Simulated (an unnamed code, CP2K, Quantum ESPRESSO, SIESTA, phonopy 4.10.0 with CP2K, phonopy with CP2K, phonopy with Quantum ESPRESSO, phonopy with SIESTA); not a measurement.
# TaSb3 (Pm-3m): frozen phonons in the unit cell, part 3 of 3

Is this structure of TaSb3 (Pm-3m) stable at the zone centre, and do the programs agree?

Quantum ESPRESSO 7.5; DFT LDA, plane waves, GBRV ultrasoft pseudopotentials (first level; the others are named where they enter).

So far, highest optical zone-centre mode (no LO-TO term) (cm⁻¹): step 5 (force constants by phonopy, Quantum ESPRESSO LDA (own cell)) 133; step 8 (from forces to phonons, SIESTA LDA DZP (own cell)) 164.

The structure was built from a prototype and need not be the compound's stable phase.

## (11) From forces to phonons, CP2K LDA DZVP-MOLOPT-SR-GTH

Level of this step: DFT LDA, Gaussian and plane waves, DZVP-MOLOPT-SR-GTH basis, GTH pseudopotentials (phonopy 4.10.0 with CP2K).

Input file phonons.py:

```python
import numpy as np
import phonopy

ph = phonopy.load('phonopy_disp.yaml', produce_fc=False, is_nac=False)
f = np.load('forces.npy')
ph.forces = f - f.mean(axis=1, keepdims=True)
ph.produce_force_constants()
ph.symmetrize_force_constants()
ph.run_qpoints([[0, 0, 0]])
print('THz', np.round(ph.qpoints.frequencies[0], 3))
ph.set_irreps([0, 0, 0], degeneracy_tolerance=0.05)
ph.show_irreps()
```

Run with:

```console
$ python phonons.py
```

Output:

```text
THz [-2.534 -2.534 -2.534 -1.606 -1.606 -1.606 -0.     0.     0.     4.15
  4.15   4.15 ]

-------------------------------
  Irreducible representations
-------------------------------
q-point: [0. 0. 0.]
Point group: m-3m
Point group at q-point: m-3m

Original rotation matrices:

     1         2         3         4         5         6
 --------  --------  --------  --------  --------  --------
  1  0  0  -1  0  0   0 -1  0   0  1  0  -1  0  0   1  0  0
  0  1  0   0 -1  0   1  0  0  -1  0  0   0 -1  0   0  1  0
  0  0  1   0  0 -1   0  0  1   0  0 -1   0  0  1   0  0 -1

     7         8         9        10        11        12
 --------  --------  --------  --------  --------  --------
[...]
13        14        15        16        17        18
 --------  --------  --------  --------  --------  --------
[...]
37        38        39        40        41        42
[...]
43        44        45        46        47        48
[...]
Transformation matrix:

 1.000  0.000  0.000
 0.000  1.000  0.000
 0.000  0.000  1.000

[...]
C4^2       sgh       C2        sgd       C3        S6
[...]
C2        sgd       C3        S6        C4        S4
[...]
C3        S6        C2        sgd       C3        S6
[...]
C4        S4        C3        S6        C4        S4
[...]
C3        S6        C2        sgd       C3        S6
 --------  --------  --------  --------  --------  --------
[...]
C2        sgd       C3        S6        C4        S4
 --------  --------  --------  --------  --------  --------
[...]
0  0 -1   0  0  1   0  0 -1   0  0  1   0  0 -1   0  0  1
  0 -1  0   0  1  0  -1  0  0   1  0  0   0  1  0   0 -1  0

Character table:

  1 (  -2.534): T1u
    ( 3,   0.0) ( 3, 180.0) ( 1,   0.0) ( 1, 180.0) ( 1, 180.0) ( 1,   0.0)
    ( 1,   0.0) ( 1, 180.0) ( 1, 180.0) ( 1,   0.0) ( 1, 180.0) ( 1,   0.0)
    ( 1, 180.0) ( 1,   0.0) ( 1, 180.0) ( 1,   0.0) ( 0,   0.0) ( 0,   0.0)
[...]
4 (  -1.606): T2u
[...]
7 (  -0.000): T1u
[...]
10 (   4.150): T1u
[...]
( 0,   0.0) ( 0,   0.0) ( 1, 180.0) ( 1,   0.0) ( 0,   0.0) ( 0,   0.0)
    ( 1, 180.0) ( 1,   0.0) ( 0,   0.0) ( 0,   0.0) ( 1,   0.0) ( 1, 180.0)
```

Worked out from the results:

```
highest optical zone-centre mode (no LO-TO term) : 138.4 cm⁻¹
lowest optical zone-centre mode                  : -84.52 cm⁻¹
```

No LO-TO term; unit eigenvectors of the mass-weighted matrix. Modes at Γ, with each element's share of the kinetic energy (negative means imaginary):

```
mode  frequency (cm⁻¹)  symmetry  Ta %  Sb %
   1             -84.5       T1u    67    33
   2             -84.5       T1u    67    33
   3             -84.5       T1u    67    33
   4             -53.6       T2u     0   100
   5             -53.6       T2u     0   100
   6             -53.6       T2u     0   100
   7               0.0       T1u    33    67
   8               0.0       T1u    33    67
   9               0.0       T1u    33    67
  10             138.4       T1u     0   100
  11             138.4       T1u     0   100
  12             138.4       T1u     0   100
```

The highest optical mode goes from 133 cm⁻¹ in the first level to 138 cm⁻¹ in the same cell.

## (12) The two compared: Quantum ESPRESSO LDA GBRV ultrasoft 40 (own cell) and CP2K LDA DZVP-MOLOPT-SR-GTH 800

Worked out from the results:

```yaml
root_mean_square_difference: 7.43 cm⁻¹
largest_difference: 9.7 cm⁻¹
```

Optical modes, paired by symmetry label. Frequencies side by side, by row:

```
q (reciprocal lattice)  mode  Quantum ESPRESSO LDA GBRV ultrasoft 40 (own cell) (cm⁻¹)  CP2K LDA DZVP-MOLOPT-SR-GTH 800 (cm⁻¹)
                 0 0 0     1                                                    -77.67                                  -84.52
                 0 0 0     2                                                    -77.67                                  -84.52
                 0 0 0     3                                                    -77.67                                  -84.52
                 0 0 0     4                                                    -43.88                                  -53.58
                 0 0 0     5                                                    -43.88                                  -53.58
                 0 0 0     6                                                    -43.88                                  -53.58
                 0 0 0    10                                                     133.5                                   138.4
                 0 0 0    11                                                     133.5                                   138.4
                 0 0 0    12                                                     133.5                                   138.4
```

The largest difference on the solved modes is 9.7 cm⁻¹, 7.3 % of the first level's highest frequency, on a mode that goes from 44i to 54i cm⁻¹.

## (13) The ladder

Results are set side by side.

Optical modes at the zone centre, no LO-TO term. Levels:

```
                                            level  volume (Å³/atom)  highest (cm⁻¹)  median (cm⁻¹)  lowest optical (cm⁻¹)  imaginary modes
Quantum ESPRESSO LDA GBRV ultrasoft 40 (own cell)             22.55           133.5          -43.9                  -77.7                6
                        SIESTA LDA DZP (own cell)             22.21           163.7          -17.1                  -65.9                6
                  CP2K LDA DZVP-MOLOPT-SR-GTH 800             22.55           138.4          -53.6                  -84.5                6
```

The highest mode spans 133.5 to 163.7 cm⁻¹ over the rows.

## (14) Results

| Item | Value |
| --- | --- |
| space group after relaxation | Pm-3m |
| highest and lowest optical mode, Quantum ESPRESSO LDA GBRV ultrasoft 40 (own cell) | 134 and -78 cm⁻¹ |
| highest and lowest optical mode, SIESTA LDA DZP (own cell) | 164 and -66 cm⁻¹ |
| highest and lowest optical mode, CP2K LDA DZVP-MOLOPT-SR-GTH 800 | 138 and -84 cm⁻¹ |
| highest optical zone-centre mode (no LO-TO term) (first level) | 133.5 cm⁻¹ |

**Reading.** With Quantum ESPRESSO LDA the optical modes of TaSb3 at the zone centre run from 78i to 133 cm⁻¹, so the structure is a saddle point at this level. In the first level's cell, CP2K LDA DZVP-MOLOPT-SR-GTH 800 misses Quantum ESPRESSO LDA GBRV ultrasoft 40 by 5.6 % of its highest frequency (root mean square). Each in its own relaxed cell, SIESTA LDA DZP misses Quantum ESPRESSO LDA GBRV ultrasoft 40 by 18 % of its highest frequency (root mean square). SIESTA LDA DZP (own cell) and CP2K LDA DZVP-MOLOPT-SR-GTH 800 stand 21 % apart by the same measure. Imaginary modes count as negative numbers here; near zero a small change of the force constants moves a frequency far, so these shares overstate differences in soft modes and another measure could rank the levels otherwise. Every level has imaginary modes at the zone centre, so this structure is a saddle point. These are harmonic frequencies at zero temperature: anharmonic shifts and linewidths and thermal expansion are left out. Spin-orbit coupling is left out, which can matter for the heavy elements here. In a metal the frequencies hang on the k mesh and the smearing, most of all near Kohn anomalies. The unnamed code's run uses PAW files made for PBE under another functional. The structure is a hypothetical one, built on a prototype. The electrons are smeared by 0.0999611 and 0.1 eV in the forces, which acts like an electron temperature; in a metal or semimetal, modes can move by several per cent with it and with the k mesh.

Wall times in the study that this comes from, which may hold more runs than are used here (LDA, TaSb3, 4 atoms), all on 4 threads of Arm Neoverse V1, shared host:

| program | run | k-mesh | cutoff | basis | supercell | wall time |
| --- | --- | --- | --- | --- | --- | --- |
| unnamed code | SCF | 4×4×4 | 420 eV | – | – | 0.76 s |

[Host names and launcher messages were left out of these logs when they were recorded.]

[Logs are printed without paths, hosts, clocks, repeated set-up lines and the standing remarks that a program may print on its own settings, such as how far it seeks lower states.]

[Hosts, paths, dates, database ids (printed as entryN), source tags and the programs' standing remarks are cut or masked in the printed files.]
